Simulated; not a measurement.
**Lattice dynamics of CrTe2 monolayer (2H)**

Wanted: phonon frequencies of CrTe2 monolayer (2H) and what follows from them.

Main program and level: unnamed code; DFT PBE, scalar-relativistic, plane waves, PAW.

Most raw output is cut from this account.

## Step 1: Starting point

The cell holds 3 atoms: 1 Cr and 2 Te. Its edges and angles: a = 3.430 Å, b = 3.430 Å, c = 20.000 Å, α = 90.0°, β = 90.0°, γ = 120.0°. Vacuum lies along c.

As a file:

```cif
data_structure
_symmetry_space_group_name_H-M 'P 1'
_symmetry_Int_Tables_number 1
_cell_length_a 3.4300
_cell_length_b 3.4300
_cell_length_c 20.0000
_cell_angle_alpha 90.000
_cell_angle_beta 90.000
_cell_angle_gamma 120.000
_cell_volume 203.77
loop_
_atom_site_label
_atom_site_type_symbol
_atom_site_fract_x
_atom_site_fract_y
_atom_site_fract_z
_atom_site_occupancy
Cr1 Cr 0.33333 0.66667 0.50000 1
Te2 Te 0.66667 0.33333 0.59000 1
Te3 Te 0.66667 0.33333 0.41000 1
```

## Step 2: Coarse relaxation

A rough relaxation comes first, because large forces or stress need no tight tolerances yet.

The program solves this slab on a cell height of its own, 31.0 Å, in place of the one typed.

Contents of input.yaml:

```yaml
crystal:
  lattice:
    - [3.43, 0.0, 0.0]
    - [-1.715, 2.97047, 0.0]
    - [0.0, 0.0, 20.0]
  atoms:
    - { symbol: Cr, position: [0.333333, 0.666667, 0.5] }
    - { symbol: Te, position: [0.666667, 0.333333, 0.59] }
    - { symbol: Te, position: [0.666667, 0.333333, 0.41] }
  periodic: [true, true, false]
kpoints:
  mp_grid: { grid: [6, 6, 1] }
hamiltonian:
  xc: pbe
scf:
  occupations: { method: gaussian, width: 0.1 }
output:
  forces: true
  stress: true
  eigenvalues: true
relax:
  adjacent_minimum: "off"
  f_tol: 0.05
  max_steps: 80
  cell: { stress_2d_tol: 0.02 }
```

The run is started by

```bash
> dft run input.yaml --threads 8 --pin off --max-ram 14336MiB --backend cpu --events-out ev --progress --plain --runs-dir out
```

It took 4.5 s on 8 threads of Intel Xeon 6975P-C (Granite Rapids), shared host; peak memory 0.78 GiB.

Relaxation path:

| step | energy less that of the first step (eV) | largest force component (eV/Å) | volume (Å³) |
| --- | --- | --- | --- |
| 1 | 0.0000 | 0.8263 | 315.85 |
| 2 | 0.0732 | 1.5302 | 324.65 |
| 3 | -0.0778 | 0.1401 | 323.63 |
| 4 | -0.0798 | 0.0200 | 325.31 |
| 5 | -0.0798 | 0.0034 | 325.49 |
| 6 | -0.0798 | 0.0000 | 325.33 |
| 7* | -0.0803 | 0.0000 | 325.33 |

Relaxation steps marked * repeat the geometry before them on a plane-wave basis chosen anew for their cell, so energy and pressure can jump there. Relaxation step 2 was tried and not accepted.

Forces are held to the 12 operations that the run works with; a distortion that breaks them can't arise in this run.

| cell as run | before | after | change |
| --- | --- | --- | --- |
| a (Å) | 3.430 | 3.481 | +1.5 % |
| b (Å) | 3.430 | 3.481 | +1.5 % |

The atoms that moved most (Å, along periodic axes as changes of fractional coordinates times the final cell, across vacuum about the mean position):

| atom | dx | dy | dz | length |
| --- | --- | --- | --- | --- |
| Te2 | 0.000 | 0.000 | -0.092 | 0.092 |
| Te3 | 0.000 | 0.000 | 0.092 | 0.092 |

Final coordinates:

```xyz
3
Lattice="3.4811 0.0000 0.0000 -1.7406 3.0147 0.0000 0.0000 0.0000 31.0000" Properties=species:S:1:pos:R:3
Cr    0.0000    2.0098   10.0000
Te    1.7406    1.0049   11.7078
Te    1.7406    1.0049    8.2922
```

A gap read on the k-mesh alone can miss the band edges.

This step gave:

```
gap on the k-mesh  : 0.5261 eV
direct gap on mesh : 0.5261 eV
area per atom      : 3.498 Å²
```

The relaxation ends with a largest force component of 3.6e-5 eV/Å.

## Step 3: Bringing the structure to rest

The cell and atoms are relaxed, since residual forces and stress would shift the frequencies.

Contents of input.yaml:

```yaml
crystal:
  lattice:
    - [3.4811168581, 0.0, 0.0]
    - [-1.7405584291, 3.0147356327, 0.0]
    - [0.0, 0.0, 31.0]
  atoms:
    - { symbol: Cr, position: [0.3333333333, 0.6666666667, 0.3225806452] }
    - { symbol: Te, position: [0.6666666667, 0.3333333333, 0.3776695732] }
    - { symbol: Te, position: [0.6666666667, 0.3333333333, 0.2674917171] }
  periodic: [true, true, false]
kpoints:
  mp_grid: { grid: [12, 12, 1] }
hamiltonian:
  xc: pbe
scf:
  occupations: { method: gaussian, width: 0.02 }
output:
  forces: true
  stress: true
  eigenvalues: true
  write_density: true
  write_potential: true
  elf: true
  volumetric_format: npy
relax:
  adjacent_minimum: "off"
  f_tol: 0.005
  max_steps: 80
  cell: { stress_2d_tol: 0.02 }
```

Wall time 7.3 s (8 threads); peak memory 0.98 GiB; 46 s of CPU time.

Little changed from the start: no atom moved by 0.005 Å and no cell edge by 0.1 %.

Numbers from this step:

- gap on the k-mesh: 0.5290 eV
- direct gap on mesh: 0.5290 eV
- area per atom: 3.499 Å²

Valence density in the ac plane at fractional y = 0.333, with atoms of Te within 0.2 Å of it. It is the smooth field of the valence electrons, not physical close to the nuclei.

Ten steps, logarithmic in the rise over the least value, from '_' (0 e/Å³) to '@' (11 e/Å³), each cell a mean:
```
____________________________
____________________________
____________________________
____________________________
____________________________
____________________________
____________________________
____________________________
____________________________
____________________________
____________________________
____________________________
____________________________
______________............__
::......::--==##%%@@@@##++--
::::::::::----++**####**==--
::::::::::::::------------::
::::..::::--==##@@@@@@%%**==
..______....::::--------::..
____________________________
____________________________
____________________________
____________________________
____________________________
```
Columns run along a (3.5 Å), rows up along c (31.0 Å). Atoms in or near the plane, at fractional coordinates: Te at (0.67, 0.38), Te at (0.67, 0.27).

Electrostatic potential energy in the ac plane at fractional y = 0.333, with atoms of Te within 0.2 Å of it. With pseudopotentials it is smooth inside the atoms' cores, unlike the true potential.

Ten even steps from '0' (-20 eV) to '9' (0 eV), each cell a mean:
```
99999999999999
99999999999999
99999999999999
99999999999999
99999999999999
99999999999999
99999999999999
99999999999999
99999999999999
99999999999999
99999999999999
99999999999999
99999999999999
99999999888899
68887414666522
67776533455434
66556665444556
57886205899610
89999876555568
99999999999999
99999999999999
99999999999999
99999999999999
99999999999999
```
Columns run along a (3.5 Å; values clipped at the 3rd and 97th percentile), rows up along c (31.0 Å). Atoms in or near the plane, at fractional coordinates: Te at (0.67, 0.38), Te at (0.67, 0.27).

ELF in the ac plane at fractional y = 0.333, with atoms of Te within 0.2 Å of it. It is the smooth field of the valence electrons, not physical close to the nuclei.

Ten even steps from '_' (0.00) to '@' (0.77), each cell a mean:
```
____________________________
____________________________
____________________________
____________________________
____________________________
____________________________
____________________________
____________________________
____________________________
____________________________
____________________________
____________________________
______________....::::..____
--..____::==##@@@@@@@@@@%%**
##==::--**####++------==**##
++--::--==****++==----==****
--::....::==++++========++==
##++--==**##**--......::++**
++::__..--##@@@@@@@@@@@@@@%%
__________..::--==++====--..
____________________________
____________________________
____________________________
____________________________
```
Columns run along a (3.5 Å), rows up along c (31.0 Å). Atoms in or near the plane, at fractional coordinates: Te at (0.67, 0.38), Te at (0.67, 0.27).

## Step 4: Tight relaxation

Phonons need a cell at rest on their own settings, so the relaxation is repeated with tight tolerances on forces and stress, using the mesh and the filling of the phonon run that follows.

Contents of input.yaml:

```yaml
crystal:
  lattice:
    - [3.4815293492, 0.0, 0.0]
    - [-1.7407646746, 3.0150928604, 0.0]
    - [0.0, 0.0, 31.0]
  atoms:
    - { symbol: Cr, position: [0.3333333333, 0.6666666667, 0.3225806452] }
    - { symbol: Te, position: [0.6666666667, 0.3333333333, 0.3776514955] }
    - { symbol: Te, position: [0.6666666667, 0.3333333333, 0.2675097949] }
  periodic: [true, true, false]
kpoints:
  mp_grid: { grid: [12, 12, 1] }
hamiltonian:
  xc: pbe
scf:
  occupations: { method: fixed }
output:
  forces: true
  stress: true
  eigenvalues: true
relax:
  adjacent_minimum: "off"
  f_tol: 0.001
  max_steps: 60
  cell: { stress_2d_tol: 0.002 }
```

It took 4.6 s on 8 threads; peak memory 0.97 GiB; 32 s of CPU time.

Little changed from the start: no atom moved by 0.005 Å and no cell edge by 0.1 %.

This step gave:

```
gap on the k-mesh  : 0.5289 eV
direct gap on mesh : 0.5289 eV
```

The largest force component left is 0.23 meV/Å, within the tolerances set.

## Step 5: Zone-centre response

The zone centre comes first: it holds the modes that light can see, as far as symmetry allows. The response to a homogeneous field gives the Born charges and the dielectric tensor, and its change with displacement the Raman tensors.

Contents of input.yaml:

```yaml
crystal:
  lattice:
    - [3.4816133192, 0.0, 0.0]
    - [-1.7408066596, 3.0151655806, 0.0]
    - [0.0, 0.0, 31.0]
  atoms:
    - { symbol: Cr, position: [0.3333333333, 0.6666666667, 0.3225806452] }
    - { symbol: Te, position: [0.6666666667, 0.3333333333, 0.3776519681] }
    - { symbol: Te, position: [0.6666666667, 0.3333333333, 0.2675093223] }
  periodic: [true, true, false]
kpoints:
  mp_grid: { grid: [12, 12, 1] }
hamiltonian:
  xc: pbe
scf:
  occupations: { method: fixed }
output:
  eigenvalues: true
phonons:
  method: dfpt
  dielectric: true
  raman: true
```

Run time: 4.6 min. Hardware: 8 threads; peak memory 3.9 GiB.

Numbers from this step:

```yaml
sum_rule_residual_before_enforcement: 3.77e-5 eV/Å²
miss_of_the_charge_sum_rule: 0.001396 e
estimated_error_of_the_dielectric_tensor: 0.02583
estimated_error_of_the_born_charges: 0.01826 e
point_group: -6m2
highest_optical_mode_at_the_zone_centre_no_lo_to_term: 330.6 cm⁻¹
lowest_optical_zone_centre_mode: 102.9 cm⁻¹
largest_born_charge_third_of_the_trace: -2.779 e
```

Without the LO-TO term. Patterns of degenerate modes are one choice out of their space. Modes at Γ, with each element's share of the kinetic energy:

| mode | frequency (cm⁻¹) | symmetry | Cr % | Te % |
| --- | --- | --- | --- | --- |
| 1 | 0.0 | acoustic | 17 | 83 |
| 2 | 0.0 | acoustic | 17 | 83 |
| 3 | 0.0 | acoustic | 17 | 83 |
| 4 | 102.9 | E'' | 0 | 100 |
| 5 | 102.9 | E'' | 0 | 100 |
| 6 | 161.3 | A1' | 0 | 100 |
| 7 | 262.8 | E' | 83 | 17 |
| 8 | 262.8 | E' | 83 | 17 |
| 9 | 330.6 | A2'' | 83 | 17 |

Displacements in mode 5 (102.9 cm⁻¹), the largest set to 1:
```
Cr1  0.00  0.00  0.00
Te2  0.24  1.00  0.00
Te3 -0.24 -1.00  0.00
```

Displacements in mode 7 (262.8 cm⁻¹), the largest set to 1:
```
Cr1  0.00  1.00  0.00
Te2  0.00 -0.20  0.00
Te3  0.00 -0.20  0.00
```

High-frequency dielectric tensor, averaged over the cell of height 31.0 Å or as lengthened by the program, vacuum included. Tensor:

|  | x | y | z |
| --- | --- | --- | --- |
| x | 7.017 | 0 | 0 |
| y | 0 | 7.017 | 0 |
| z | 0 | 0 | 1.199 |

Born charge (rows field, columns displacement) (e), principal values of the symmetric part by kind of site:

| atom | atoms with these values | low | middle | high | mean |
| --- | --- | --- | --- | --- | --- |
| Cr1 | 1 | -4.10 | -4.10 | -0.14 | -2.78 |
| Te2 | 2 | 0.07 | 2.05 | 2.05 | 1.39 |

In full for Cr1:

```
-4.10  0.00  0.00
 0.00 -4.10  0.00
 0.00  0.00 -0.14
```

Transverse modes. Lines of the infrared spectrum (strongest = 100):

| position (cm⁻¹) | label | relative intensity |
| --- | --- | --- |
| 103 | E'' | 0.0 |
| 161 | A1' | 0.0 |
| 263 | E' | 100 |
| 331 | A2'' | 0.1 |

Activity x (w_L - w)^4 (n + 1)/w, 532 nm, 300 K; the tensors are static ones, while 532 nm light lies above the computed direct gap, where resonance would change the heights. Raman lines, with heights relative to the strongest:

| position (cm⁻¹) | label | relative intensity |
| --- | --- | --- |
| 103 | E'' | 0.1 |
| 161 | A1' | 100 |
| 263 | E' | 13 |
| 331 | A2'' | 0.0 |

Before it was imposed, the acoustic sum rule was missed by 3.8e-5 eV/Å² and the charge sum rule by 0.0014 e. Small misses are needed for a sound result but don't prove that mesh and cutoff are converged. The lowest optical mode is real, 103 cm⁻¹.

## Step 6: The dispersion

Stability and thermal properties need the whole zone. Linear response on a 6×6×1 q mesh gives force constants as far as a supercell of that size would, and the tensors from the zone-centre run are typed in so that the long-range dipole term is interpolated apart.

input.yaml, the sections that differ from step 5:

```yaml
phonons:
  method: dfpt
  qmesh: [6, 6, 1]
  temperatures: { t_max: 1000, t_step: 50 }
  qpath:
    path:
      - [0.0, 0.0, 0.0]
      - [0.5, 0.0, 0.0]
      - [0.33333333, 0.33333333, 0.0]
      - [0.0, 0.0, 0.0]
    npoints: 10
  isolated: true
  non_analytic_term:
    high_frequency_dielectric_tensor: [[7.0173, 0.0, 0.0], [0.0, 7.0173, 0.0], [0.0, 0.0, 1.1994]]
    born_effective_charges:
      - { species: Cr, tensor: [[-4.0983, 0.0, 0.0], [0.0, -4.0983, 0.0], [0.0, 0.0, -0.1414]] }
      - { species: Te, tensor: [[2.0492, 0.0, 0.0], [0.0, 2.0492, 0.0], [0.0, 0.0, 0.0707]] }
      - { species: Te, tensor: [[2.0492, 0.0, 0.0], [0.0, 2.0492, 0.0], [0.0, 0.0, 0.0707]] }
    source: "zone-centre run at this cell"
# crystal, kpoints, hamiltonian, scf, output: as in step 5
```

Run time: 5.7 min. Hardware: 8 threads; peak memory 3.4 GiB; 43 min of CPU time.

This step gave:

```yaml
sum_rule_residual_before_enforcement: 6.80e-5 eV/Å²
lowest_frequency_on_the_path: 0 cm⁻¹
highest_frequency_on_the_path_or_at_a_solved_wavevector: 330.6 cm⁻¹
mean_frequency: 162.3 cm⁻¹
lowest_mode_on_the_q_mesh_acoustic_modes_at_gamma_apart: 27.57 cm⁻¹
zero_point_energy_per_atom: 30.18 meV
heat_capacity_at_300_k: 23.42 J/(mol atoms K)
vibrational_entropy_at_300_k: 36.09 J/(mol atoms K)
edges_of_the_widest_gap_between_branches_on_path_and_mesh: 161.3, 241.7 cm⁻¹
```

Frequencies (cm⁻¹) solved at each irreducible wavevector; negative means imaginary. Frequencies by wavevector, by row:

| q in reciprocal lattice units | star | mode 1 | mode 2 | mode 3 | mode 4 | mode 5 | mode 6 | mode 7 | mode 8 | mode 9 |
| --- | --- | --- | --- | --- | --- | --- | --- | --- | --- | --- |
| 0 0 0 | 1 | 0 | 0 | 0 | 102.9 | 102.9 | 161.3 | 262.8 | 262.8 | 330.6 |
| 0 0.1667 0 | 6 | 27.6 | 39.8 | 68 | 106.9 | 120.4 | 154.2 | 263.8 | 275.6 | 319.7 |
| 0 0.3333 0 | 6 | 68.2 | 74.7 | 105.9 | 114.2 | 137.4 | 146.1 | 260.1 | 270.4 | 299.9 |
| 0 -0.5 0 | 3 | 78.1 | 101.3 | 104.7 | 117.4 | 138.2 | 152 | 256.4 | 268.7 | 289 |
| 0.1667 0.1667 0 | 6 | 60.6 | 69.6 | 92.6 | 115.4 | 133.4 | 145.7 | 255.6 | 278 | 304.9 |
| 0.1667 0.3333 0 | 12 | 79.8 | 93.7 | 99.3 | 125.3 | 136.7 | 146.1 | 247.3 | 279.9 | 287.9 |
| 0.3333 0.3333 0 | 2 | 60.4 | 103.9 | 114.5 | 128.4 | 137.1 | 138.3 | 241.7 | 280.7 | 285.4 |

Interpolated from a 6×6×1 q mesh, with the LO-TO term (at Γ the limit along the path; where Γ stands inside the path, tables give the limit on arrival). The phonon branches at the labelled points (cm⁻¹):

| point | branch 1 | branch 2 | branch 3 | branch 4 | branch 5 | branch 6 | branch 7 | branch 8 | branch 9 |
| --- | --- | --- | --- | --- | --- | --- | --- | --- | --- |
| Γ | 0 | 0 | 0 | 103 | 103 | 161 | 263 | 263 | 331 |
| halfway | 51 | 56 | 93 | 111 | 130 | 148 | 263 | 274 | 310 |
| M | 78 | 101 | 105 | 117 | 138 | 152 | 256 | 269 | 289 |
| halfway | 77 | 100 | 102 | 127 | 135 | 147 | 246 | 280 | 285 |
| K | 60 | 104 | 114 | 128 | 137 | 138 | 242 | 281 | 285 |
| halfway | 61 | 70 | 93 | 115 | 134 | 146 | 256 | 278 | 305 |
| Γ | 0 | 0 | 0 | 103 | 103 | 161 | 263 | 263 | 331 |

[end of part 1 of 2]

[Logs are printed without paths, hosts, clocks, repeated set-up lines and the standing remarks that a program may print on its own settings, such as how far it seeks lower states.]

[Hosts, paths, dates, database ids (printed as entryN), source tags and the programs' standing remarks are cut or masked in the printed files.]
